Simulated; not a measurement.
# Simulated STM of W(100)-(3x1) missing row, part 3 of 3

Wanted: filled- and empty-state images of W(100)-(3x1) missing row.

Plane-wave DFT, PBE, built-in PAW (the session's first sound run).

So far, work function, upper face (eV): step 2 (relaxation) 4.07.

**3. Band densities for the images (continued)**

Level of this step: plane-wave DFT, PBE, built-in PAW; Tersoff-Hamann images.

Band density in the ca plane at fractional y = 0.000, with atoms of W within 0.2 Å of it.

Ten steps, logarithmic in the rise over the least value, from '0' (0.00 Å⁻³) to '9' (0.26 Å⁻³), each cell a mean:
```
00000012346899997544676764357888765321100000
00000012346899987534566764346888764321000000
00000012346777765433455554346777654321000000
00000012345676643333444544456666543210000000
00000012345677654333444555555554432110000000
00000012356788876433455566554443321100000000
00000012356899997534677766544332211000000000
00000012356899997534676766543322110000000000
00000012356899997534677766544322110000000000
00000012356899997533566666554433211000000000
00000012346787765433455555555544322100000000
00000012345676643333444555555655432210000000
00000012345677654333445554456666643211000000
00000012346788876434555654346777754321000000
00000012356899997534676764347888864321000000
00000012346899997544676764357888765421100000
00000012346899997534677765446888875432100000
00000012346899987434676654346888765432100000
00000012346777765333455443235666554322100000
00000012345676643223444433123444444321100000
00000012345677654323444443234555554322100000
00000012346788876434565554345777665432100000
00000012356899997534677765446888875432100000
00000012346899997544676765447888875431100000
```
Columns run along c (16.0 Å, from fractional 0.16 to 0.84 of the cell), rows up along a (9.5 Å). Atoms in or near the plane, at fractional coordinates: W at (0.36, 0.00), W at (0.36, 0.33), W at (0.36, 0.67), W at (0.50, 0.00), W at (0.50, 0.33), W at (0.50, 0.67), W at (0.63, 0.00), W at (0.63, 0.34).

By hand: a state at energy E under a flat barrier decays with κ = 0.512 √(barrier in eV) Å⁻¹. For the window at +0.1 V the mean barrier is 4.08 − (+0.05) = 4.03 eV, so κ = 1.03 Å⁻¹ for states at the zone centre; the fit gives 1.01 Å⁻¹. It is smaller, as where the barrier has not reached its full height so near the surface.

Over the biases and setpoints the corrugation runs from 1.1 to 1.9 Å.

**4. Another functional: hamiltonian.xc = "lda"**

This step: plane-wave DFT, LDA, built-in PAW; Tersoff-Hamann images, but for the change named below.

The geometry is kept and the functional is LDA; other changes against the main runs: but for the change named below files.

input.yaml reads:

```yaml
crystal:
  lattice:
    - [9.48, 0.0, 0.0]
    - [0.0, 3.16, 0.0]
    - [0.0, 0.0, 23.32]
  atoms:
    - { symbol: W, position: [1.7e-09, 0.0, 0.3644939966] }
    - { symbol: W, position: [0.3333333317, 0.0, 0.3644939966] }
    - { symbol: W, position: [0.6666666667, 0.0, 0.3644939966] }
    - { symbol: W, position: [0.1666666667, 0.5, 0.4322469983] }
    - { symbol: W, position: [0.5000000017, 0.5, 0.4322469983] }
    - { symbol: W, position: [0.8333333317, 0.5, 0.4322469983] }
    - { symbol: W, position: [-0.0012412819, 0.0, 0.4999525299] }
    - { symbol: W, position: [0.3345746152, 0.0, 0.4999525299] }
    - { symbol: W, position: [0.6666666667, 0.0, 0.502189269] }
    - { symbol: W, position: [0.1666666667, 0.5, 0.5695621038] }
    - { symbol: W, position: [0.4973764149, 0.5, 0.5698577545] }
    - { symbol: W, position: [0.8359569184, 0.5, 0.5698577545] }
    - { symbol: W, position: [-0.0025322964, 0.0, 0.6290315129] }
    - { symbol: W, position: [0.3358656297, 0.0, 0.6290315129] }
kpoints:
  mp_grid: { grid: [8, 20, 1] }
hamiltonian:
  xc: lda
scf:
  occupations: { method: fermi_dirac, width: 0.05 }
  convergence: { dr2_threshold: 1.0e-09 }
  n_extra_bands: 28
efield:
  axis: 3
  dipole_correction: true
  ramp_position: 0.97
  ramp_width: 0.06
output:
  band_densities: [{ e_range: [-0.5, 0] }, { e_range: [0, 0.5] }]
  write_potential: true
  write_density: true
  volumetric_format: npy
```

The run is started by

```console
$ dft run input.yaml --threads 4 --pin off --max-ram 12288MiB --backend cpu --events-out ev --progress --plain --runs-dir out
```

Numbers of over 12 decimals in the logs are rounded to 6 here.

The log of the run:

```text
[...]
Crystal: 14 atoms, lattice volume = 698.593 Å³
Basis set: ecut = 420 eV, 13697 PW (Γ)
Bands: 126, of which v1, the nominal top of the filled ones, is band 98 counted from 1 (97 counted from 0)
Symmetry: 4 space group operations
[...]
k-points: 55 of 160
[...]
SCF iter   1: F=—  HF=-141800.540146 eV  |F-HF|=—  |Δ(HF+E_count)|=         —  Δρ=7.29e-3  dr2=2.87e0  ethr=1.77e-3  p=0.003 e·Å  D=8.18e-4 V/Å  ΔV_dip=-0.02 eV  dr2_dipole=3.96e-1  V_vac-E_F(+/−)=4.74/4.76 eV  ⟨swp⟩=9.9  Hψ=33248  notcnv=0  defer=229
[...]
SCF iter  12: F=-141800.365823 eV  HF=-141800.365823 eV  |F-HF|=0.00e0  |Δ(HF+E_count)|=   1.28e-9  Δρ=1.43e-7  dr2=2.36e-10  ethr=1.00e-12  p=0.020 e·Å  D=5.24e-3 V/Å  ΔV_dip=-0.12 eV  dr2_dipole=1.29e-11  V_vac-E_F(+/−)=4.37/4.49 eV  ⟨swp⟩=13.3  Hψ=21923  notcnv=0
SCF 1 converged in 12 iterations: F = -141800.365823 eV  dr2 = 2.36e-10
[...]
SCF converged after 12 iterations
Free energy (F): -141800.365823 eV
[...]
Internal energy: -141800.244285 eV  (E = F + TS)
E sigma→0 (E₀):  -141800.305054 eV
Entropy (-TS):   -0.121538 eV (-8.681 meV/atom)
Fermi energy:    4.094824 eV
Dipole field:    D = 0.005239 V/Å  (p = 0.020227 e·Å, saw-weighted, corrected)
Work function:   Φ+ = 4.3708 eV   Φ− = 4.4929 eV
[...]
--- Band table (eV; the first three rows and the last of 55) ---
  k-point 0: bands = [... 94 lower, 3.6961, 3.7121, 3.7496, 3.8006, 3.9316, 4.1205, 4.3409, 4.4290, ... 24 higher]
  k-point 1: bands = [... 94 lower, 3.6418, 3.7035, 3.7534, 3.8772, 3.9169, 4.0955, 4.3825, 4.4428, ... 24 higher]
  k-point 2: bands = [... 94 lower, 3.6168, 3.6515, 3.8245, 3.8647, 4.0108, 4.0201, 4.3390, 4.4336, ... 24 higher]
  k-point 54: bands = [... 94 lower, 3.8240, 4.1301, 4.3757, 4.4613, 4.5181, 4.7052, 5.2725, 5.2761, ... 24 higher]
--- Band densities, each state counted as filled ---
  window                                       electrons  max residual (eV)  cut levels
  e_range: [-0.5, 0]                            7.900000             3.1e-6           0
  e_range: [0, 0.5]                             6.537500             3.3e-4           0
```

It took 2.2 min on 4 threads of Intel Xeon Platinum 8488C (Sapphire Rapids), shared host; peak memory 5.5 GiB; 8.8 min of CPU time.

Numbers from this step:

| Quantity | Value |
| --- | --- |
| energy at zero smearing | -141800.3051 eV |
| work function, upper face | 4.371 eV |
| work function, lower face | 4.493 eV |
| dipole along the normal | 0.02023 e·Å |
| decay constant at -0.5 V | 1.075 Å⁻¹ |
| decay constant at +0.5 V | 1.027 Å⁻¹ |
| step between the vacuum levels | -0.1222 eV |

The work function comes to 4.37 eV, +0.29 eV from the first level.

**5. Another functional: hamiltonian.xc = "r2scan"**

This step: plane-wave DFT, r2SCAN, built-in PAW; Tersoff-Hamann images, but for the change named below.

The geometry is kept and the functional is r2SCAN; other changes against the main runs: but for the change named below files and cutoff 420 → 500.

input.yaml, as its differences from that of step 4:

```diff
@@ -23,3 +23,3 @@
 hamiltonian:
-  xc: lda
+  xc: r2scan
 scf:
```

The log of the run:

```text
[...]
Crystal: 14 atoms, lattice volume = 698.593 Å³
Basis set: ecut = 500 eV, 17761 PW (Γ), exchange–correlation on 288×96×720 points (64 copies of the dense FFT grid, shifted against one another)
Bands: 126, of which v1, the nominal top of the filled ones, is band 98 counted from 1 (97 counted from 0)
Symmetry: 4 space group operations
[...]
k-points: 55 of 160
[...]
SCF iter   1: F=—  HF=-145545.313465 eV  |F-HF|=—  |Δ(HF+E_count)|=         —  Δρ=7.67e-3  dr2=3.59e0  dr2_τ=6.79e-1  ethr=1.77e-3  p=0.003 e·Å  D=8.17e-4 V/Å  ΔV_dip=-0.02 eV  dr2_dipole=3.74e-1  V_vac-E_F(+/−)=4.50/4.52 eV  ⟨swp⟩=10.0  Hψ=33532  notcnv=0  defer=288
[...]
SCF iter  13: F=-145545.326315 eV  HF=-145545.326315 eV  |F-HF|=5.82e-11  |Δ(HF+E_count)|=   1.69e-9  Δρ=1.48e-7  dr2=3.23e-10  dr2_τ=2.58e-11  ethr=1.00e-12  p=0.021 e·Å  D=5.42e-3 V/Å  ΔV_dip=-0.13 eV  dr2_dipole=9.98e-12  V_vac-E_F(+/−)=4.06/4.18 eV  ⟨swp⟩=15.1  Hψ=25264  notcnv=0
SCF 1 converged in 13 iterations: F = -145545.326315 eV  dr2 = 3.23e-10
[...]
SCF converged after 13 iterations
Free energy (F): -145545.326315 eV
[...]
Internal energy: -145545.212368 eV  (E = F + TS)
E sigma→0 (E₀):  -145545.269342 eV
Entropy (-TS):   -0.113947 eV (-8.139 meV/atom)
Fermi energy:    4.369920 eV
Dipole field:    D = 0.005418 V/Å  (p = 0.020919 e·Å, saw-weighted, corrected)
Work function:   Φ+ = 4.0561 eV   Φ− = 4.1825 eV
[...]
--- Band table (eV; the first three rows and the last of 55) ---
  k-point 0: bands = [... 94 lower, 3.9559, 3.9856, 3.9956, 4.1341, 4.2046, 4.4251, 4.6267, 4.6925, ... 24 higher]
  k-point 1: bands = [... 94 lower, 3.9242, 3.9454, 4.0493, 4.1826, 4.1896, 4.3710, 4.6918, 4.7456, ... 24 higher]
  k-point 2: bands = [... 94 lower, 3.8524, 3.9534, 4.0971, 4.1664, 4.2339, 4.3199, 4.6431, 4.7580, ... 24 higher]
  k-point 54: bands = [... 94 lower, 4.0722, 4.2726, 4.6288, 4.7035, 4.7594, 5.0901, 5.5268, 5.6691, ... 24 higher]
--- Band densities, each state counted as filled ---
  window                                       electrons  max residual (eV)  cut levels
  e_range: [-0.5, 0]                            7.187500             4.6e-6           0
  e_range: [0, 0.5]                             5.850000             4.5e-5           0
```

Wall time 4.3 min (4 threads); peak memory 7.8 GiB; 17 min of CPU time.

This step gave:

```yaml
energy_at_zero_smearing: -145545.2693 eV
work_function_upper_face: 4.056 eV
work_function_lower_face: 4.182 eV
dipole_along_the_normal: 0.02092 e·Å
decay_constant_at_minus_0p5_v: 1.057 Å⁻¹
decay_constant_at_plus_0p5_v: 1.013 Å⁻¹
step_between_the_vacuum_levels: -0.1264 eV
```

The work function comes to 4.06 eV, -0.03 eV from the first level.

**6. The same run with other settings**

This step: plane-wave DFT, PBE, built-in PAW; Tersoff-Hamann images.

A run with a changed input: it repeats the earlier run that gave the images with kpoints.mp_grid.grid from [8, 20, 1] to [2, 5, 1]; its output block differs too.

input.yaml, as its differences from that of step 5:

```diff
@@ -21,5 +21,5 @@
 kpoints:
-  mp_grid: { grid: [8, 20, 1] }
+  mp_grid: { grid: [2, 5, 1] }
 hamiltonian:
-  xc: r2scan
+  xc: pbe
 scf:
```

The log of the run:

```text
[...]
Crystal: 14 atoms, lattice volume = 698.593 Å³
Basis set: ecut = 420 eV, 13697 PW (Γ)
Bands: 126, of which v1, the nominal top of the filled ones, is band 98 counted from 1 (97 counted from 0)
Symmetry: 4 space group operations
[...]
k-points: 6 of 10
[...]
SCF iter   1: F=—  HF=-145372.111332 eV  |F-HF|=—  |Δ(HF+E_count)|=         —  Δρ=6.47e-3  dr2=2.61e0  ethr=1.77e-3  p=0.003 e·Å  D=8.18e-4 V/Å  ΔV_dip=-0.02 eV  dr2_dipole=3.90e-1  V_vac-E_F(+/−)=4.35/4.37 eV  ⟨swp⟩=10.5  Hψ=3676  notcnv=0  defer=24
[...]
SCF iter  12: F=-145371.991919 eV  HF=-145371.991919 eV  |F-HF|=1.75e-10  |Δ(HF+E_count)|=   8.76e-9  Δρ=2.06e-7  dr2=7.81e-10  ethr=1.00e-12  p=0.021 e·Å  D=5.51e-3 V/Å  ΔV_dip=-0.13 eV  dr2_dipole=1.88e-11  V_vac-E_F(+/−)=4.06/4.19 eV  ⟨swp⟩=13.0  Hψ=3120  notcnv=0
SCF 1 converged in 12 iterations: F = -145371.991919 eV  dr2 = 7.81e-10
[...]
SCF converged after 12 iterations
Free energy (F): -145371.991919 eV
[...]
Internal energy: -145371.850231 eV  (E = F + TS)
E sigma→0 (E₀):  -145371.921075 eV
Entropy (-TS):   -0.141688 eV (-10.121 meV/atom)
Fermi energy:    4.424478 eV
Dipole field:    D = 0.005503 V/Å  (p = 0.021243 e·Å, saw-weighted, corrected)
Work function:   Φ+ = 4.0572 eV   Φ− = 4.1855 eV
[...]
--- Band table (eV; the first three rows and the last of 6) ---
  k-point 0: bands = [... 94 lower, 4.0158, 4.0179, 4.0599, 4.1130, 4.2528, 4.4368, 4.6672, 4.7458, ... 24 higher]
  k-point 1: bands = [... 94 lower, 3.8128, 3.9205, 4.2358, 4.2658, 4.2733, 4.4737, 4.5419, 4.8555, ... 24 higher]
  k-point 2: bands = [... 94 lower, 4.2130, 4.3482, 4.4914, 4.6563, 4.6959, 4.7352, 5.1326, 5.1902, ... 24 higher]
  k-point 5: bands = [... 94 lower, 3.9640, 4.1529, 4.3882, 4.4335, 4.5450, 5.0569, 5.2717, 5.4984, ... 24 higher]
--- Band densities, each state counted as filled ---
  window                                       electrons  max residual (eV)  cut levels
  e_range: [-0.5, 0]                            7.200000             3.2e-6           0
  e_range: [0, 0.5]                             7.800000             2.5e-5           0
```

Elapsed: 16 s, on 4 threads; peak memory 2 GiB.

| quantity | this run | earlier run | difference |
| --- | --- | --- | --- |
| work function, upper face (eV) | 4.057 | 4.082 | -0.025 |
| work function, lower face (eV) | 4.185 | 4.206 | -0.021 |
| dipole along the normal (e·Å) | 0.02124 | 0.02054 | 7.0e-4 |
| decay constant at -0.5 V (Å⁻¹) | 1.053 | 1.028 | 0.025 |
| decay constant at +0.5 V (Å⁻¹) | 0.9871 | 0.9737 | 0.013 |

What moves beyond 0.01 in its unit (for the dipole 0.5 % and 5e-5 e·Å): dipole along the normal (+0.000704 e·Å), work function, upper face (-0.0249 eV), decay constant at -0.5 V (+0.0249 Å⁻¹), work function, lower face (-0.0207 eV) and decay constant at +0.5 V (+0.0134 Å⁻¹).

The change shows in the results, which are not taken further.

**7. The same run with other settings**

Another changed input: it repeats the earlier run that gave the images with kpoints.mp_grid.shift to [0.5, 0.5, 0.0], accuracy to high and basis.xc_grid to 2; its output block differs too.

input.yaml, as its differences from that of step 6:

```diff
@@ -21,3 +21,3 @@
 kpoints:
-  mp_grid: { grid: [2, 5, 1] }
+  mp_grid: { grid: [8, 20, 1], shift: [0.5, 0.5, 0.0] }
 hamiltonian:
@@ -38 +38,4 @@
   volumetric_format: npy
+accuracy: high
+basis:
+  xc_grid: 2
```

The log of the run:

```text
[...]
Crystal: 14 atoms, lattice volume = 698.593 Å³
Basis set: ecut = 420 eV, 13697 PW (Γ), exchange–correlation on 144×50×360 points (8 copies of the dense FFT grid, shifted against one another)
Bands: 126, of which v1, the nominal top of the filled ones, is band 98 counted from 1 (97 counted from 0)
Symmetry: 4 space group operations
[...]
k-points: 40 of 160
[...]
SCF iter   1: F=—  HF=-145372.295319 eV  |F-HF|=—  |Δ(HF+E_count)|=         —  Δρ=6.08e-3  dr2=2.36e0  ethr=1.77e-3  p=0.003 e·Å  D=8.18e-4 V/Å  ΔV_dip=-0.02 eV  dr2_dipole=3.66e-1  V_vac-E_F(+/−)=4.37/4.39 eV  ⟨swp⟩=9.7  Hψ=24044  notcnv=0  defer=177
[...]
SCF iter  11: F=-145372.190452 eV  HF=-145372.190452 eV  |F-HF|=1.75e-10  |Δ(HF+E_count)|=   9.43e-9  Δρ=2.14e-7  dr2=8.10e-10  ethr=1.00e-12  p=0.021 e·Å  D=5.32e-3 V/Å  ΔV_dip=-0.12 eV  dr2_dipole=5.71e-13  V_vac-E_F(+/−)=4.08/4.21 eV  ⟨swp⟩=14.8  Hψ=18783  notcnv=0
SCF 1 converged in 11 iterations: F = -145372.190452 eV  dr2 = 8.10e-10
[...]
SCF converged after 11 iterations
Free energy (F): -145372.190452 eV
[...]
Internal energy: -145372.073119 eV  (E = F + TS)
E sigma→0 (E₀):  -145372.131786 eV
Entropy (-TS):   -0.117333 eV (-8.381 meV/atom)
Fermi energy:    4.404189 eV
Dipole field:    D = 0.005315 V/Å  (p = 0.020520 e·Å, saw-weighted, corrected)
Work function:   Φ+ = 4.0820 eV   Φ− = 4.2060 eV
[...]
--- Band table (eV; the first three rows and the last of 40) ---
  k-point 0: bands = [... 94 lower, 3.9648, 4.0517, 4.0652, 4.1453, 4.2737, 4.4596, 4.6820, 4.7357, ... 24 higher]
  k-point 1: bands = [... 94 lower, 3.9368, 4.0082, 4.1220, 4.1937, 4.2483, 4.3879, 4.6820, 4.8274, ... 24 higher]
  k-point 2: bands = [... 94 lower, 3.9504, 3.9905, 4.1131, 4.2357, 4.2922, 4.4046, 4.5616, 4.7248, ... 24 higher]
  k-point 39: bands = [... 94 lower, 4.1321, 4.3900, 4.5952, 4.7639, 4.8045, 5.0525, 5.5034, 5.6051, ... 24 higher]
--- Band densities, each state counted as filled ---
  window                                       electrons  max residual (eV)  cut levels
  e_range: [-0.5, 0]                            7.850000             3.9e-6           0
  e_range: [0, 0.5]                             6.500000             2.7e-4           0
```

It took 96 s on 4 threads; peak memory 4.5 GiB; 6.3 min of CPU time.

This step gave:

```
energy at zero smearing        : -145372.1318 eV
work function, upper face      : 4.082 eV
work function, lower face      : 4.206 eV
dipole along the normal        : 0.02052 e·Å
decay constant at -0.5 V       : 1.029 Å⁻¹
decay constant at +0.5 V       : 0.9722 Å⁻¹
step between the vacuum levels : -0.1239 eV
```

| quantity | this run | earlier run | difference |
| --- | --- | --- | --- |
| work function, upper face (eV) | 4.082 | 4.082 | -8.4e-5 |
| work function, lower face (eV) | 4.206 | 4.206 | -2.0e-4 |
| dipole along the normal (e·Å) | 0.02052 | 0.02054 | -1.9e-5 |
| decay constant at -0.5 V (Å⁻¹) | 1.029 | 1.028 | 0.0017 |
| decay constant at +0.5 V (Å⁻¹) | 0.9722 | 0.9737 | -0.0016 |

Nothing in the table moves by 0.01 in its unit (for the dipole 0.5 % and 5e-5 e·Å). The run took 11 SCF cycles against 12.

**8. Outcome**

```yaml
work_function: 4.08 eV
filled_states_sample_bias_minus_0p1_v_setpoint_the_mean_density_at_4_a: corrugation 1.9 Å, highest over W
filled_states_sample_bias_minus_0p5_v_setpoint_the_mean_density_at_4_a: corrugation 1.7 Å, highest 1.6 Å off the nearest upper atom (W)
filled_states_sample_bias_minus_1_v_setpoint_the_mean_density_at_4_a: corrugation 1.3 Å, highest over W
empty_states_sample_bias_plus_0p1_v_setpoint_the_mean_density_at_4_a: corrugation 1.1 Å, highest 1.6 Å off the nearest upper atom (W)
empty_states_sample_bias_plus_0p5_v_setpoint_the_mean_density_at_4_a: corrugation 1.2 Å, highest 1.6 Å off the nearest upper atom (W)
empty_states_sample_bias_plus_1_v_setpoint_the_mean_density_at_4_a: corrugation 1.3 Å, highest 1.6 Å off the nearest upper atom (W)
```

**Reading.** The bright spots lie over W or, by bias and height, over a site between the upper atoms in the filled states and over a site between the upper atoms in the empty states, with corrugations from 1.1 to 1.9 Å. Between 3 and 5 Å the density falls as exp(−2κz) with κ from 0.95 to 1.05 Å⁻¹, so the current drops by a factor of 6.7 to 8.2 per ångström. Windows of 0.1 eV or less hold few states of the mesh, so their images are sensitive to sampling. The Tersoff-Hamann model takes an s-wave tip and leaves out forces between tip and sample. Images nearer than 3 Å are at the edge of what it can describe. The in-plane cell was held at the value typed in, not relaxed. Spin-orbit coupling is left out, which matters for the bands of elements this heavy.

[Logs are printed without paths, hosts, clocks, repeated set-up lines and the standing remarks that a program may print on its own settings, such as how far it seeks lower states.]

[Hosts, paths, dates, database ids (printed as entryN), source tags and the programs' standing remarks are cut or masked in the printed files.]
